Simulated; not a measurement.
# What other settings do to the phonons of PtSe2 monolayer (1T)

Wanted: the effect of changed and faulty phonon settings on PtSe2 monolayer (1T).

Calculated with an electronic-structure code; DFT PBEsol, scalar-relativistic, plane waves, PAW; PAW set soft_1.

Most raw output is cut from this account.

## Step 1: Set-up

The cell holds 3 atoms: 1 Pt and 2 Se. Its edges and angles: a = 3.700 Å, b = 3.700 Å, c = 29.927 Å, α = 90.0°, β = 90.0°, γ = 120.0°. It derives from PtSe2. Vacuum lies along c.

## Step 2: Zone-centre response

The cell comes from relaxations at this level that are not shown. The zone centre comes first: it holds the modes that light can see, as far as symmetry allows. The response to a homogeneous field gives the Born charges and the dielectric tensor, and its change with displacement the Raman tensors.

The input, input.yaml:

```yaml
crystal:
  lattice:
    - [3.7002575371, 0.0, 0.0]
    - [-1.8501287686, 3.2045170277, 0.0]
    - [0.0, 0.0, 29.9272]
  atoms:
    - { symbol: Pt, position: [0.0, 0.0, 0.3341441899] }
    - { symbol: Se, position: [0.3333333333, 0.6666666667, 0.3774293408] }
    - { symbol: Se, position: [0.6666666667, 0.3333333333, 0.290859039] }
  periodic: [true, true, false]
kpoints:
  mp_grid: { grid: [12, 12, 1] }
hamiltonian:
  xc: pbesol
  pseudopotentials: { kind: paw, paw: { folder: soft_1 }, xc_functional: pbe }
scf:
  occupations: { method: fixed }
output:
  eigenvalues: true
phonons:
  method: dfpt
  dielectric: true
  raman: true
```

Launch:

```console
$ dft run input.yaml --threads 4 --pin off --max-ram 16384MiB --backend cpu --events-out ev --progress --plain --runs-dir out
```

The job ended after 22 min (4 threads of Arm Neoverse V1, shared host; peak memory 3.9 GiB; 87 min of CPU time).

This step gave:

```
gap on the k-mesh                                       : 1.417 eV
sum-rule residual before enforcement                    : 1.80e-4 eV/Å²
miss of the charge sum rule                             : 0.002686 e
estimated error of the dielectric tensor                : 0.01470
estimated error of the Born charges                     : 0.02056 e
point group                                             : -3m
area per atom                                           : 3.953 Å²
highest optical mode at the zone centre (no LO-TO term) : 230.4 cm⁻¹
lowest optical zone-centre mode                         : 178.4 cm⁻¹
largest Born charge (third of the trace)                : 1.419 e
```

Without the LO-TO term. Patterns of degenerate modes are one choice out of their space. The modes at Γ (shares of kinetic energy by element, %):

| mode | frequency (cm⁻¹) | symmetry | Pt % | Se % |
| --- | --- | --- | --- | --- |
| 1 | 0.0 | acoustic | 55 | 45 |
| 2 | 0.0 | acoustic | 55 | 45 |
| 3 | 0.0 | acoustic | 55 | 45 |
| 4 | 178.4 | Eg | 0 | 100 |
| 5 | 178.4 | Eg | 0 | 100 |
| 6 | 204.7 | A1g | 0 | 100 |
| 7 | 225.1 | Eu | 45 | 55 |
| 8 | 225.1 | Eu | 45 | 55 |
| 9 | 230.4 | A2u | 45 | 55 |

Displacements in mode 4 (178.4 cm⁻¹), the largest set to 1:
```
Pt1  0.00  0.00  0.00
Se2 -0.75  1.00  0.00
Se3  0.75 -1.00  0.00
```

Displacements in mode 9 (230.4 cm⁻¹), the largest set to 1:
```
Pt1  0.00  0.00  0.81
Se2  0.00  0.00 -1.00
Se3  0.00  0.00 -1.00
```

Before it was imposed, the acoustic sum rule was missed by 1.8e-4 eV/Å² and the charge sum rule by 0.0027 e. Small misses are needed for a sound result but don't prove that mesh and cutoff are converged. The lowest optical mode is real, 178 cm⁻¹.

## Step 3: Phonons on a q mesh

Stability and thermal properties need the whole zone. Linear response on a 6×6×1 q mesh gives force constants as far as a supercell of that size would, and the tensors from the zone-centre run are typed in so that the long-range dipole term is interpolated apart.

input.yaml, the sections that differ from step 2:

```yaml
phonons:
  method: dfpt
  qmesh: [6, 6, 1]
  temperatures: { t_max: 1000, t_step: 50 }
  qpath:
    path:
      - [0.0, 0.0, 0.0]
      - [0.5, 0.0, 0.0]
      - [0.33333333, 0.33333333, 0.0]
      - [0.0, 0.0, 0.0]
    npoints: 10
  isolated: true
  non_analytic_term:
    high_frequency_dielectric_tensor: [[4.2749, 0.0, 0.0], [0.0, 4.2749, 0.0], [0.0, 0.0, 1.1627]]
    born_effective_charges:
      - { species: Pt, tensor: [[2.1385, 0.0, 0.0], [0.0, 2.1385, 0.0], [0.0, 0.0, -0.0206]] }
      - { species: Se, tensor: [[-1.0693, 0.0, 0.0], [0.0, -1.0693, 0.0], [0.0, 0.0, 0.0103]] }
      - { species: Se, tensor: [[-1.0693, 0.0, 0.0], [0.0, -1.0693, 0.0], [0.0, 0.0, 0.0103]] }
    source: "zone-centre run at this cell"
# crystal, kpoints, hamiltonian, scf, output: as in step 2
```

The job ended after 25 min (4 threads; peak memory 3.3 GiB).

This step gave:

```yaml
sum_rule_residual_before_enforcement: 3.64e-5 eV/Å²
lowest_frequency_on_the_path: -0.8259 cm⁻¹
highest_frequency_on_the_path_or_at_a_solved_wavevector: 230.4 cm⁻¹
mean_frequency: 165.2 cm⁻¹
lowest_mode_on_the_q_mesh_acoustic_modes_at_gamma_apart: 18.39 cm⁻¹
zero_point_energy_per_atom: 30.69 meV
heat_capacity_at_300_k: 23.48 J/(mol atoms K)
vibrational_entropy_at_300_k: 34.51 J/(mol atoms K)
```

Frequencies (cm⁻¹) solved at each irreducible wavevector; negative means imaginary. Frequencies by wavevector, by row:

| q in reciprocal lattice units | star | mode 1 | mode 2 | mode 3 | mode 4 | mode 5 | mode 6 | mode 7 | mode 8 | mode 9 |
| --- | --- | --- | --- | --- | --- | --- | --- | --- | --- | --- |
| 0 0 0 | 1 | 0 | 0 | 0 | 178.4 | 178.4 | 204.7 | 225.1 | 225.1 | 230.4 |
| 0 0.1667 0 | 6 | 18.4 | 40.9 | 66 | 181.9 | 189.9 | 205.6 | 219.9 | 220.7 | 227.8 |
| 0 0.3333 0 | 6 | 55.5 | 80 | 124 | 178.9 | 190.5 | 208.2 | 217.1 | 218 | 221.6 |
| 0 -0.5 0 | 3 | 77.8 | 99.3 | 161.5 | 168.8 | 169.8 | 207 | 210.1 | 220.1 | 226.9 |
| 0.1667 0.1667 0 | 6 | 41.9 | 76.1 | 106.8 | 188.4 | 191.4 | 205.6 | 213 | 219.7 | 221.9 |
| 0.1667 0.3333 0 | 12 | 70.1 | 110 | 145.2 | 176.6 | 181.2 | 205.4 | 212.2 | 217.2 | 221.7 |
| 0.3333 0.3333 0 | 2 | 76.8 | 139.9 | 139.9 | 178.2 | 178.2 | 210.6 | 210.6 | 212.8 | 214.7 |

Symmetry leaves 7 wavevectors to solve. The lowest mode among them, the acoustic zeros apart, lies at q = (0, 0.167, 0) and is real, 18.4 cm⁻¹.

## Step 4: Test: finite displacements in the unit cell alone

The change under test: finite displacements in the unit cell alone. Against the base run the input also has no typed dielectric and Born tensors and a cap on SCF iterations.

This step: DFT PBEsol, scalar-relativistic, plane waves, PAW.

input.yaml, the sections that differ from step 3:

```yaml
scf:
  occupations: { method: fixed }
  max_iter: 70
phonons:
  method: fd
# crystal, kpoints, hamiltonian, output: as in step 3
```

Run time: 0.03 s. Hardware: 4 threads; peak memory 0.033 GiB.

The program refused the input before any cycle.

The program's message: “Error: invalid value for `phonons.supercell`: required by the finite-displacement method on a deck with neither qmesh nor qpoints — the diagonal repeat sets the real-space truncation of the force cons …”

The fault put into the input: finite displacements without a supercell.

## Step 5: Test: symmetry off

The change under test: symmetry off. The result should not change, only the cost. Against the base run the input also has no typed dielectric and Born tensors and no q mesh.

This step: DFT PBEsol, scalar-relativistic, plane waves, PAW; PAW set soft_1.

Edit input.yaml of step 4 so:

```diff
@@ -9,2 +9,3 @@
     - { symbol: Se, position: [0.6666666667, 0.3333333333, 0.290859039] }
+  symmetry: { detect: false }
   periodic: [true, true, false]
@@ -17,3 +18,2 @@
   occupations: { method: fixed }
-  max_iter: 70
 output:
@@ -21,2 +21,2 @@
 phonons:
-  method: fd
+  method: dfpt
```

The job ended after 4.7 min (4 threads; peak memory 2.5 GiB; 18 min of CPU time).

This step gave:

- sum-rule residual before enforcement: 1.92e-4 eV/Å²

Without the LO-TO term. Patterns of degenerate modes are one choice out of their space. The modes at Γ (shares of kinetic energy by element, %):

(Unchanged from step 2.)

With symmetry off the modes at Γ move by less than 0.1 cm⁻¹.

## Step 6: Test: listed wavevectors

The change under test: listed wavevectors. Wavevectors can be solved one by one, with no interpolation. Against the base run the input also has no typed dielectric and Born tensors.

Edit input.yaml of step 5 so:

```diff
@@ -9,3 +9,2 @@
     - { symbol: Se, position: [0.6666666667, 0.3333333333, 0.290859039] }
-  symmetry: { detect: false }
   periodic: [true, true, false]
@@ -22 +21,2 @@
   method: dfpt
+  qpoints: [[0.5, 0, 0], [0.5, 0.5, 0], [0.25, 0, 0]]
```

The job ended after 9.2 min (4 threads; peak memory 3.3 GiB).

This step gave:

| Quantity | Value |
| --- | --- |
| sum-rule residual before enforcement | 3.64e-5 eV/Å² |

Frequencies (cm⁻¹) solved at each listed wavevector; negative means imaginary. Points related by symmetry give equal rows. Frequencies by wavevector, by row:

| q in reciprocal lattice units | mode 1 | mode 2 | mode 3 | mode 4 | mode 5 | mode 6 | mode 7 | mode 8 | mode 9 |
| --- | --- | --- | --- | --- | --- | --- | --- | --- | --- |
| 0.5 0 0 | 77.8 | 99.3 | 161.5 | 168.8 | 169.8 | 207 | 210.1 | 220.1 | 226.9 |
| 0.5 0.5 0 | 77.8 | 99.3 | 161.5 | 168.8 | 169.8 | 207 | 210.1 | 220.1 | 226.9 |
| 0.25 0 0 | 36.5 | 61.4 | 96.5 | 182.7 | 195.4 | 205.9 | 215.9 | 218.1 | 224.9 |

Without the LO-TO term. Patterns of degenerate modes are one choice out of their space. The modes at Γ (shares of kinetic energy by element, %):

(Unchanged from step 2.)

Solved one by one, the lowest modes are 77.8 cm⁻¹ at q = (0.5, 0, 0), 77.8 cm⁻¹ at q = (0.5, 0.5, 0) and 36.5 cm⁻¹ at q = (0.25, 0, 0).

## Step 7: Outcome

- highest optical mode at the zone centre (no LO-TO term), base: 230 cm⁻¹
- lowest optical zone-centre mode, base: 178 cm⁻¹
- highest optical mode at the zone centre (no LO-TO term), symmetry off: 230 cm⁻¹
- lowest optical zone-centre mode, symmetry off: 178 cm⁻¹
- highest optical mode at the zone centre (no LO-TO term), listed wavevectors: 230 cm⁻¹
- lowest optical zone-centre mode, listed wavevectors: 178 cm⁻¹

What this shows: With finite displacements in the unit cell alone the run was refused at the start: finite displacements without a supercell. With symmetry off the modes at Γ move by less than 0.1 cm⁻¹. Solved one by one, the lowest modes are 77.8 cm⁻¹ at q = (0.5, 0, 0), 77.8 cm⁻¹ at q = (0.5, 0.5, 0) and 36.5 cm⁻¹ at q = (0.25, 0, 0). In a sheet or slab the interpolated bending branch near Γ is rough, since the rotational sum rule isn't imposed. Dielectric tensors refer to the cell with its vacuum. Spin-orbit coupling is left out, which can matter for the heavy elements here. The PAW files were made for PBE and serve the other functionals too. The starting cell was built on a prototype and not taken from a measurement. These are harmonic frequencies at zero temperature: anharmonic shifts, linewidths and thermal expansion are left out.

[Logs are printed without paths, hosts, clocks, repeated set-up lines and the standing remarks that a program may print on its own settings, such as how far it seeks lower states.]

[Hosts, paths, dates, database ids (printed as entryN), source tags and the programs' standing remarks are cut or masked in the printed files.]
